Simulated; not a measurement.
# Cl on Pd(111): change of the work function

Wanted: Δφ(θ) for Cl/Pd(111), starting from the fcc site.

Calculated with an electronic-structure code; plane-wave DFT, PBE, built-in PAW, in the first sound run; inputs show where later runs differ.

### Step 1. The starting structure

The cell holds 4 atoms: 4 Pd. Its edges and angles: a = 2.751 Å, b = 2.751 Å, c = 24.738 Å, α = 90.0°, β = 90.0°, γ = 60.0°. Vacuum lies along c.

### Step 2. The clean slab

The bare slab comes first, as the zero from which every change is counted. The two lowest layers are held at bulk places and the upper ones relax. The dipole correction removes the false field that a one-sided slab makes across the periodic vacuum, so each face gets a flat vacuum level of its own.

Input file input.yaml:

```yaml
crystal:
  lattice:
    - [2.7506453788, 0.0, 0.0]
    - [1.3753226894, 2.3821287749, 0.0]
    - [0.0, 0.0, 24.7376776414]
  atoms:
    - { symbol: Pd, position: [0.0, 0.0, 0.3638174986] }
    - { symbol: Pd, position: [0.3333333333, 0.3333333333, 0.4546058329] }
    - { symbol: Pd, position: [0.6666666667, 0.6666666667, 0.5453941671] }
    - { symbol: Pd, position: [0.0, 0.0, 0.6361825014] }
kpoints:
  mp_grid: { grid: [12, 12, 1] }
hamiltonian:
  xc: pbe
scf:
  occupations: { method: fermi_dirac, width: 0.1 }
  convergence: { dr2_threshold: 1.0e-08 }
efield:
  axis: 3
  dipole_correction: true
  ramp_position: 0.97
  ramp_width: 0.06
relax:
  f_tol: 0.02
  max_steps: 60
  constraints: [{ sites: [0, 1] }]
output:
  write_potential: true
  write_density: true
  volumetric_format: npy
```

Started as:

```console
$ dft run input.yaml --threads 4 --pin off --max-ram 12288MiB --backend cpu --events-out ev --progress --plain --runs-dir out
```

Numbers of over 12 decimals in the logs are rounded to 6 here.

The program printed:

```text
Engine: dft, aarch64-unknown-linux-gnu
Pseudopotentials: kind: paw
Pseudopotential: Pd, paw, valence charge 18, recommended cutoff 420 eV (normal), Pd.paw
Functional definition: PBE
  parameter kappa = 0.804
  parameter beta = 0.066725
  exchange = pbe_x(kappa = kappa, mu = beta*pi^2/3)
  correlation = pbe_c(beta = beta)
Crystal: 4 atoms, lattice volume = 162.091 Å³
Basis set: ecut = 420 eV, 3173 PW (Γ), exchange–correlation on 40×40×360 points (8 copies of the dense FFT grid, shifted against one another)
Bands: 44, of which v1, the nominal top of the filled ones, is band 36 counted from 1 (35 counted from 0)
Symmetry: 6 space group operations
k-points: 19 of 144 (time reversal used)
Non-local potential: Pd, projectors of the file, l = 0: 2, l = 1: 2, l = 2: 2, l = 3: 1
PAW form: soft (Blöchl's): semilocal exchange-correlation on the pseudo side does not see the compensation charge
PAW one-centre angular grid: Pd, 590 points (default); XC on 64 Gauss nodes
Initial density: superposition of atomic densities (neutral atoms: chi_scale 0, normalization atom), corrected by the library's trained network
Initial wavefunctions: pseudopotential atomic-orbital guess
Functional: x = pbe(κ = 0.804, μ = 0.219515), c = pbe(β = 0.066725)
SCF iter   1: F=—  HF=-27890.455168 eV  |F-HF|=—  |Δ(HF+E_count)|=         —  Δρ=1.07e-2  dr2=1.28e0  ethr=1.77e-3  p=0.000 e·Å  D=6.33e-14 V/Å  ΔV_dip=-0.00 eV  dr2_dipole=3.98e-8  V_vac-E_F(+/−)=4.91/4.91 eV  ⟨swp⟩=8.8  Hψ=3801  notcnv=0  defer=5
efield: sawtooth ramp at fractional position 0.9700 (set: `efield.ramp_position`, or a place that a band, a saddle search or an elastic batch's reference lends), width 0.0600; the density the first Hamiltonian is built on has a dipole p = 0.000 e·Å; the dipole correction subtracts the counter field D = 6.33e-14 V/Å, which shifts the + side's vacuum level by -0.00 eV against the − side's; the planar-averaged density in the ramp window peaks in size at 1.0e-5 e/Å³
preconditioner: auto → LDOS  [metal: Δε(μ)=0.013 eV  Ē_g=7.392 eV  σ=0.100 eV  W_gap=0.03  n_scr=18 (ndim 8)  ℏωp=18.4 eV  f_vac=0.591  D(μ)=8.60/eV (n_scr^D=102)  β→1.0]
SCF iter   2: F=—  HF=-27890.433595 eV  |F-HF|=—  |Δ(HF+E_count)|=   2.16e-2  Δρ=7.31e-3  dr2=1.75e-1  ethr=1.77e-3  p=0.000 e·Å  D=1.46e-6 V/Å  ΔV_dip=-0.00 eV  dr2_dipole=8.38e-8  V_vac-E_F(+/−)=5.24/5.24 eV  ⟨swp⟩=2.3  Hψ=1056  notcnv=0  defer=19
SCF iter   3: F=—  HF=-27890.425870 eV  |F-HF|=—  |Δ(HF+E_count)|=   7.72e-3  Δρ=2.98e-3  dr2=1.13e-1  ethr=2.44e-4  p=-0.000 e·Å  D=-3.11e-6 V/Å  ΔV_dip=0.00 eV  dr2_dipole=6.94e-8  V_vac-E_F(+/−)=5.17/5.17 eV  ⟨swp⟩=2.2  Hψ=1106  notcnv=0  defer=23
SCF iter   4: F=—  HF=-27890.422740 eV  |F-HF|=—  |Δ(HF+E_count)|=   3.13e-3  Δρ=6.69e-4  dr2=1.33e-3  ethr=1.57e-4  p=-0.000 e·Å  D=-9.09e-6 V/Å  ΔV_dip=0.00 eV  dr2_dipole=1.18e-8  V_vac-E_F(+/−)=5.25/5.25 eV  ⟨swp⟩=1.6  Hψ=832  notcnv=0  defer=23
SCF iter   5: F=—  HF=-27890.423181 eV  |F-HF|=—  |Δ(HF+E_count)|=   4.40e-4  Δρ=1.74e-4  dr2=5.12e-5  ethr=1.85e-6  p=-0.000 e·Å  D=-1.19e-6 V/Å  ΔV_dip=0.00 eV  dr2_dipole=2.19e-10  V_vac-E_F(+/−)=5.25/5.25 eV  ⟨swp⟩=2.1  Hψ=1258  notcnv=0  defer=23
SCF iter   6: F=—  HF=-27890.423228 eV  |F-HF|=—  |Δ(HF+E_count)|=   4.68e-5  Δρ=4.92e-5  dr2=8.06e-6  ethr=7.11e-8  p=-0.000 e·Å  D=-9.58e-7 V/Å  ΔV_dip=0.00 eV  dr2_dipole=4.40e-11  V_vac-E_F(+/−)=5.24/5.24 eV  ⟨swp⟩=2.4  Hψ=1396  notcnv=0  defer=23
SCF iter   7: F=—  HF=-27890.423234 eV  |F-HF|=—  |Δ(HF+E_count)|=   6.22e-6  Δρ=1.81e-5  dr2=4.03e-7  ethr=1.12e-8  p=-0.000 e·Å  D=-6.40e-7 V/Å  ΔV_dip=0.00 eV  dr2_dipole=5.42e-12  V_vac-E_F(+/−)=5.24/5.24 eV  ⟨swp⟩=3.2  Hψ=1490  notcnv=0  defer=20
SCF iter   8: F=—  HF=-27890.423235 eV  |F-HF|=—  |Δ(HF+E_count)|=   1.67e-6  Δρ=6.07e-6  dr2=5.45e-8  ethr=5.59e-10  p=-0.000 e·Å  D=-2.91e-7 V/Å  ΔV_dip=0.00 eV  dr2_dipole=1.87e-13  V_vac-E_F(+/−)=5.24/5.24 eV  ⟨swp⟩=2.6  Hψ=1481  notcnv=0  defer=20
SCF iter   9: F=-27890.423236 eV  HF=-27890.423236 eV  |F-HF|=1.11e-8  |Δ(HF+E_count)|=   2.60e-7  Δρ=1.39e-6  dr2=5.22e-9  ethr=1.39e-11  p=-0.000 e·Å  D=-1.16e-7 V/Å  ΔV_dip=0.00 eV  dr2_dipole=3.34e-13  V_vac-E_F(+/−)=5.24/5.24 eV  ⟨swp⟩=9.9  Hψ=5842  notcnv=0
SCF 1 converged in 9 iterations: F = -27890.423236 eV  dr2 = 5.22e-9
  greatest PAW one-centre occupation: 0.999 electrons in one spin orbital (limit 2), on the Pd atom at site 3 (counted from 0), in its partial waves of l = 0
relax step   1: F+E_penalty+E_count = -27890.42323570 eV  Δ(F+E_penalty+E_count) = +0.000e0 eV  max|allowed force component| = 3.166e-1 eV/Å  Δτ_max = 0.0000 Å  (9 SCF iters, accepted)
Initial density: handed on by an earlier stage of this run
Initial wavefunctions: those handed on with the density
iter 1 solved again at ethr=2.12e-4 eV; its pass at ethr=3.10e-3 eV (dr2=1.53e-1 eV) is discarded
SCF iter   1: F=—  HF=-27890.473022 eV  |F-HF|=—  |Δ(HF+E_count)|=         —  Δρ=1.03e-2  dr2=1.69e-1  ethr=2.12e-4  p=-0.000 e·Å  D=-1.13e-6 V/Å  ΔV_dip=0.00 eV  dr2_dipole=2.24e-3  V_vac-E_F(+/−)=5.27/5.27 eV  ⟨swp⟩=1.9  Hψ=3276  notcnv=0  defer=23
efield: sawtooth ramp at fractional position 0.9700 (set: `efield.ramp_position`, or a place that a band, a saddle search or an elastic batch's reference lends), width 0.0600; the density the first Hamiltonian is built on has a dipole p = -0.000 e·Å; the dipole correction subtracts the counter field D = -1.13e-6 V/Å, which shifts the + side's vacuum level by +0.00 eV against the − side's; the planar-averaged density in the ramp window peaks in size at 5.9e-6 e/Å³
preconditioner: auto → LDOS  [metal: Δε(μ)=0.027 eV  Ē_g=7.480 eV  σ=0.100 eV  W_gap=0.07  n_scr=18 (ndim 8)  ℏωp=18.4 eV  f_vac=0.586  D(μ)=8.63/eV (n_scr^D=102)  β→1.0]
SCF iter   2: F=—  HF=-27890.485262 eV  |F-HF|=—  |Δ(HF+E_count)|=   1.22e-2  Δρ=8.04e-3  dr2=2.31e-1  ethr=2.12e-4  p=0.009 e·Å  D=1.02e-2 V/Å  ΔV_dip=-0.25 eV  dr2_dipole=2.06e-2  V_vac-E_F(+/−)=5.00/5.25 eV  ⟨swp⟩=3.1  Hψ=1628  notcnv=0  defer=23
SCF iter   3: F=—  HF=-27890.436933 eV  |F-HF|=—  |Δ(HF+E_count)|=   4.83e-2  Δρ=1.43e-3  dr2=7.38e-3  ethr=2.12e-4  p=-0.000 e·Å  D=-2.15e-5 V/Å  ΔV_dip=0.00 eV  dr2_dipole=1.42e-3  V_vac-E_F(+/−)=5.26/5.25 eV  ⟨swp⟩=2.2  Hψ=1432  notcnv=0  defer=23
SCF iter   4: F=—  HF=-27890.436372 eV  |F-HF|=—  |Δ(HF+E_count)|=   5.61e-4  Δρ=7.26e-4  dr2=1.35e-3  ethr=1.03e-5  p=-0.000 e·Å  D=-2.56e-4 V/Å  ΔV_dip=0.01 eV  dr2_dipole=1.69e-4  V_vac-E_F(+/−)=5.26/5.25 eV  ⟨swp⟩=2.6  Hψ=1517  notcnv=0  defer=23
[...]
SCF iter   9: F=—  HF=-27890.436094 eV  |F-HF|=—  |Δ(HF+E_count)|=   2.66e-6  Δρ=6.84e-6  dr2=2.04e-7  ethr=3.68e-9  p=-0.001 e·Å  D=-1.18e-3 V/Å  ΔV_dip=0.03 eV  dr2_dipole=1.76e-9  V_vac-E_F(+/−)=5.28/5.25 eV  ⟨swp⟩=1.6  Hψ=936  notcnv=0  defer=23
SCF iter  10: F=—  HF=-27890.436094 eV  |F-HF|=—  |Δ(HF+E_count)|=   1.41e-7  Δρ=2.35e-6  dr2=2.46e-8  ethr=2.84e-10  p=-0.001 e·Å  D=-1.18e-3 V/Å  ΔV_dip=0.03 eV  dr2_dipole=5.37e-10  V_vac-E_F(+/−)=5.28/5.25 eV  ⟨swp⟩=1.9  Hψ=1002  notcnv=0  defer=23
SCF iter  11: F=-27890.436094 eV  HF=-27890.436094 eV  |F-HF|=3.74e-9  |Δ(HF+E_count)|=   2.10e-8  Δρ=9.18e-7  dr2=4.35e-9  ethr=1.39e-11  p=-0.001 e·Å  D=-1.17e-3 V/Å  ΔV_dip=0.03 eV  dr2_dipole=3.31e-12  V_vac-E_F(+/−)=5.28/5.25 eV  ⟨swp⟩=9.2  Hψ=5443  notcnv=0
SCF 2 converged in 11 iterations: F = -27890.436094 eV  dr2 = 4.35e-9
  greatest PAW one-centre occupation: 0.999 electrons in one spin orbital (limit 2), on the Pd atom at site 0 (counted from 0), in its partial waves of l = 0
relax step   2: F+E_penalty+E_count = -27890.43609399 eV  Δ(F+E_penalty+E_count) = -1.286e-2 eV  max|allowed force component| = 1.195e-1 eV/Å  Δτ_max = 0.1491 Å  (11 SCF iters, accepted)
SCF iter   1: F=—  HF=-27890.441869 eV  |F-HF|=—  |Δ(HF+E_count)|=         —  Δρ=3.46e-3  dr2=5.32e-2  ethr=1.86e-4  p=-0.001 e·Å  D=-1.17e-3 V/Å  ΔV_dip=0.03 eV  dr2_dipole=1.25e-2  V_vac-E_F(+/−)=5.27/5.24 eV  ⟨swp⟩=3.7  Hψ=1882  notcnv=0  defer=23
efield: sawtooth ramp at fractional position 0.9700 (set: `efield.ramp_position`, or a place that a band, a saddle search or an elastic batch's reference lends), width 0.0600; the density the first Hamiltonian is built on has a dipole p = -0.001 e·Å; the dipole correction subtracts the counter field D = -1.17e-3 V/Å, which shifts the + side's vacuum level by +0.03 eV against the − side's; the planar-averaged density in the ramp window peaks in size at 4.1e-6 e/Å³
preconditioner: auto → LDOS  [metal: Δε(μ)=0.005 eV  Ē_g=7.445 eV  σ=0.100 eV  W_gap=0.01  n_scr=18 (ndim 8)  ℏωp=18.4 eV  f_vac=0.586  D(μ)=8.75/eV (n_scr^D=102)  β→1.0]
SCF iter   2: F=—  HF=-27890.442579 eV  |F-HF|=—  |Δ(HF+E_count)|=   7.10e-4  Δρ=2.46e-3  dr2=2.49e-2  ethr=7.39e-5  p=-0.004 e·Å  D=-4.16e-3 V/Å  ΔV_dip=0.10 eV  dr2_dipole=3.71e-3  V_vac-E_F(+/−)=5.35/5.25 eV  ⟨swp⟩=2.0  Hψ=1476  notcnv=0  defer=23
SCF iter   3: F=—  HF=-27890.438253 eV  |F-HF|=—  |Δ(HF+E_count)|=   4.33e-3  Δρ=5.40e-4  dr2=2.62e-3  ethr=3.45e-5  p=-0.001 e·Å  D=-7.90e-4 V/Å  ΔV_dip=0.02 eV  dr2_dipole=6.99e-4  V_vac-E_F(+/−)=5.27/5.25 eV  ⟨swp⟩=2.0  Hψ=1237  notcnv=0  defer=23
SCF iter   4: F=—  HF=-27890.438155 eV  |F-HF|=—  |Δ(HF+E_count)|=   9.79e-5  Δρ=2.67e-4  dr2=2.39e-4  ethr=3.65e-6  p=-0.001 e·Å  D=-8.37e-4 V/Å  ΔV_dip=0.02 eV  dr2_dipole=2.30e-5  V_vac-E_F(+/−)=5.27/5.25 eV  ⟨swp⟩=2.1  Hψ=1201  notcnv=0  defer=23
SCF iter   5: F=—  HF=-27890.438115 eV  |F-HF|=—  |Δ(HF+E_count)|=   3.95e-5  Δρ=6.91e-5  dr2=2.80e-5  ethr=3.32e-7  p=-0.001 e·Å  D=-7.61e-4 V/Å  ΔV_dip=0.02 eV  dr2_dipole=4.25e-6  V_vac-E_F(+/−)=5.27/5.25 eV  ⟨swp⟩=2.0  Hψ=1164  notcnv=0  defer=23
SCF iter   6: F=—  HF=-27890.438110 eV  |F-HF|=—  |Δ(HF+E_count)|=   5.40e-6  Δρ=3.89e-5  dr2=5.55e-6  ethr=3.89e-8  p=-0.001 e·Å  D=-7.43e-4 V/Å  ΔV_dip=0.02 eV  dr2_dipole=8.72e-8  V_vac-E_F(+/−)=5.27/5.25 eV  ⟨swp⟩=2.1  Hψ=1071  notcnv=0  defer=23
SCF iter   7: F=—  HF=-27890.438111 eV  |F-HF|=—  |Δ(HF+E_count)|=   7.73e-7  Δρ=2.04e-5  dr2=2.13e-6  ethr=7.71e-9  p=-0.001 e·Å  D=-7.64e-4 V/Å  ΔV_dip=0.02 eV  dr2_dipole=4.51e-11  V_vac-E_F(+/−)=5.27/5.25 eV  ⟨swp⟩=1.5  Hψ=905  notcnv=0  defer=23
SCF iter   8: F=—  HF=-27890.438111 eV  |F-HF|=—  |Δ(HF+E_count)|=   1.24e-7  Δρ=8.84e-6  dr2=3.85e-7  ethr=2.96e-9  p=-0.001 e·Å  D=-7.82e-4 V/Å  ΔV_dip=0.02 eV  dr2_dipole=1.60e-10  V_vac-E_F(+/−)=5.27/5.25 eV  ⟨swp⟩=1.6  Hψ=876  notcnv=0  defer=23
SCF iter   9: F=—  HF=-27890.438111 eV  |F-HF|=—  |Δ(HF+E_count)|=   1.19e-7  Δρ=2.87e-6  dr2=3.19e-8  ethr=5.34e-10  p=-0.001 e·Å  D=-7.82e-4 V/Å  ΔV_dip=0.02 eV  dr2_dipole=8.38e-11  V_vac-E_F(+/−)=5.27/5.25 eV  ⟨swp⟩=1.4  Hψ=891  notcnv=0  defer=23
SCF iter  10: F=-27890.438111 eV  HF=-27890.438111 eV  |F-HF|=9.16e-9  |Δ(HF+E_count)|=   6.29e-8  Δρ=1.13e-6  dr2=4.89e-9  ethr=1.39e-11  p=-0.001 e·Å  D=-7.77e-4 V/Å  ΔV_dip=0.02 eV  dr2_dipole=2.98e-11  V_vac-E_F(+/−)=5.27/5.25 eV  ⟨swp⟩=9.2  Hψ=5458  notcnv=0
SCF 3 converged in 10 iterations: F = -27890.438111 eV  dr2 = 4.89e-9
relax step   3: F+E_penalty+E_count = -27890.43811104 eV  Δ(F+E_penalty+E_count) = -2.017e-3 eV  max|allowed force component| = 1.002e-2 eV/Å  Δτ_max = 0.0431 Å  (10 SCF iters, accepted)
NSCF: frozen V_eff on 19 k-points
the band table was solved once a step of the walk had ended and its energy, with any forces and stress, was formed, with the checks that follow a solve (4649 applications of the Hamiltonian). They found nothing against the state; the energy, forces and stress were not computed again (output.eigenvalues in the input reference)
WARN: The input density's exchange-correlation potential varies sharply where the density is thin. Do not read a vacuum level from v_tot or v_xc, or from such a field of the output density. On a cell that repeats whose density bears no net charge and no dipole along the vacuum's axis use v_es (v_loc + v_h of the components); under efield.dipole_correction with no amplitude use v_es + v_field, which holds any external [...]
SCF converged after 10 iterations
Free energy (F): -27890.438111 eV
Harris-Foulkes:  -27890.438111 eV  (|F-HF|=9.16e-9)
Internal energy: -27890.160758 eV  (E = F + TS)
E sigma→0 (E₀):  -27890.299434 eV
Entropy (-TS):   -0.277353 eV (-69.338 meV/atom)
Fermi energy:    3.865219 eV
Dipole field:    D = -0.000785 V/Å  (p = -0.000703 e·Å, saw-weighted, corrected)
Work function:   Φ+ = 5.2682 eV   Φ− = 5.2488 eV
Levels:          The Fermi level and band energies are counted from a zero that moves with the ramp; work functions are not
--- Per-component energies (eV) ---
  E_band       = -1676.700702
  E_kinetic    = 2053.458325
  E_local      = -127765.330083  (includes V_loc(G=0)·N_el)
  E_nonlocal   = 869.748792
  E_hartree    = 62664.015493
  E_xc         = -672.789627
  E_vxc        = -843.766960  (∫ρ·V_xc dr)
  E_paw        = -15001.631603  (= ΣΔE_a)
  E_vpaw       = -1318.850886  (= ΣTr[D̂ρ^β])
  E_aug_tail   = 0.000881  (compensation charges beyond the density's cutoff)
  E_efield     = 0.000000  (sawtooth field / dipole correction)
  E_vefield    = 0.002178  (∫n·V_field dr)
  E_ewald      = 49962.367064
  E_smearing   = -0.277353  (= −TS)
  E_closure    = 0.000000  (closes the sum)
  Σ components = -27890.438111   (vs F -27890.438111, Δ=0.00e0)
--- Forces (eV/Å), atoms counted from 1 ---
  atom   1  Pd     0.00000000    -0.00000000    -0.31322261
  atom   2  Pd     0.00000000    -0.00000000     0.30972249
  atom   3  Pd     0.00000000     0.00000000    -0.00649871
  atom   4  Pd    -0.00000000     0.00000000     0.01001647
  max |Σ_I F_I| component: 1.76e-5 eV/Å
--- Band table (eV; the first three rows and the last of 19) ---
  k-point 0: bands = [... 32 lower, 2.6989, 2.9476, 2.9476, 3.4679, 3.4679, 3.7710, 3.7710, 4.2819, ... 4 higher]
  k-point 1: bands = [... 32 lower, 2.6192, 2.9508, 2.9602, 3.1225, 3.4642, 3.5262, 3.7785, 4.8762, ... 4 higher]
  k-point 2: bands = [... 32 lower, 2.5130, 2.5291, 2.9094, 2.9320, 3.4494, 3.7948, 4.0102, 5.8227, ... 4 higher]
  k-point 18: bands = [... 32 lower, 3.3435, 3.5770, 3.6104, 3.6222, 10.1875, 10.3728, 10.3815, 11.0947, ... 4 higher]
--- Relaxed structure (3 steps of the walk, 3 accepted, 0 SCFs on fresh bases) ---
  F+E_penalty+E_count = -27890.43811104 eV   max|allowed force component| = 1.002e-2 eV/Å
  atoms:
    - { symbol: Pd, position: [0.0, 0.0, 0.3638174986] }
    - { symbol: Pd, position: [0.333333, 0.333333, 0.454606] }
    - { symbol: Pd, position: [0.666667, 0.666667, 0.547339] }
    - { symbol: Pd, position: [0, 0, 0.640465] }
```

The job ended after 10 s (4 threads of Arm Neoverse V2, shared host; peak memory 0.42 GiB; 39 s of CPU time).

Relaxation path:

```
step  energy less that of the first step (eV)  largest force component (eV/Å)
   1                                   0.0000                          0.3166
   2                                  -0.0129                          0.1195
   3                                  -0.0149                          0.0100
```

Forces are held to the 6 operations that the run works with; a distortion that breaks them can't arise in this run.

The atoms that moved most (Å):

```
atom     dx     dy     dz  length
 Pd4  0.000  0.000  0.106   0.106
 Pd3  0.000  0.000  0.048   0.048
```

Final coordinates:

```cif
data_structure
_symmetry_space_group_name_H-M 'P 1'
_symmetry_Int_Tables_number 1
_cell_length_a 2.7506
_cell_length_b 2.7506
_cell_length_c 24.7377
_cell_angle_alpha 90.000
_cell_angle_beta 90.000
_cell_angle_gamma 60.000
_cell_volume 162.09
loop_
_atom_site_label
_atom_site_type_symbol
_atom_site_fract_x
_atom_site_fract_y
_atom_site_fract_z
_atom_site_occupancy
Pd1 Pd 0.00000 0.00000 0.36382 1
Pd2 Pd 0.33333 0.33333 0.45461 1
Pd3 Pd 0.66667 0.66667 0.54734 1
Pd4 Pd 0.00000 0.00000 0.64047 1
```

Numbers from this step:

| Property | Result |
| --- | --- |
| energy at zero smearing | -27890.2994 eV |
| work function, upper face | 5.268 eV |
| dipole along the normal | -7.03e-4 e·Å |

Running mean over 2.246 Å of the planar mean; the ramp of the sawtooth is left out. Electron's electrostatic potential energy less the Fermi level against z:

```
z (Å)  electron's electrostatic potential energy less the Fermi level (eV)
  3.5                                                                 5.25
  4.0                                                                 5.25
  4.5                                                                 5.25
  5.0                                                                 5.25
  5.5                                                                 5.23
  6.0                                                                 5.19
  6.5                                                                 5.04
  7.0                                                                 4.40
  7.5                                                                 1.79
  8.0                                                                -3.11
  8.5                                                                -7.03
  9.0                                                                -8.25
  9.5                                                                -8.43
 10.0                                                                -8.48
 10.5                                                                -8.52
 11.0                                                                -8.56
 11.5                                                                -8.51
 12.0                                                                -8.24
 12.5                                                                -8.12
 13.0                                                                -8.35
 13.5                                                                -8.50
 14.0                                                                -8.28
 14.5                                                                -7.92
 15.0                                                                -7.94
 15.5                                                                -8.20
 16.0                                                                -8.01
 16.5                                                                -6.08
 17.0                                                                -1.45
 17.5                                                                 2.94
 18.0                                                                 4.73
 18.5                                                                 5.13
 19.0                                                                 5.23
 19.5                                                                 5.26
 20.0                                                                 5.27
 20.5                                                                 5.27
 21.0                                                                 5.27
 21.5                                                                 5.27
```

The relaxation took 3 steps and lowered the energy by 0.015 eV; the largest force on the free atoms ends at 0.010 eV/Å.

The work function of the upper face is 5.27 eV.

(Continued in part 2 of 5.)

[Logs are printed without paths, hosts, clocks, repeated set-up lines and the standing remarks that a program may print on its own settings, such as how far it seeks lower states.]

[Hosts, paths, dates, database ids (printed as entryN), source tags and the programs' standing remarks are cut or masked in the printed files.]

[Maps of the electrostatic potential energy from the program leave out the sawtooth potential of an applied field or a dipole correction, so their vacuum need not be flat; planar profiles and work functions include it.]
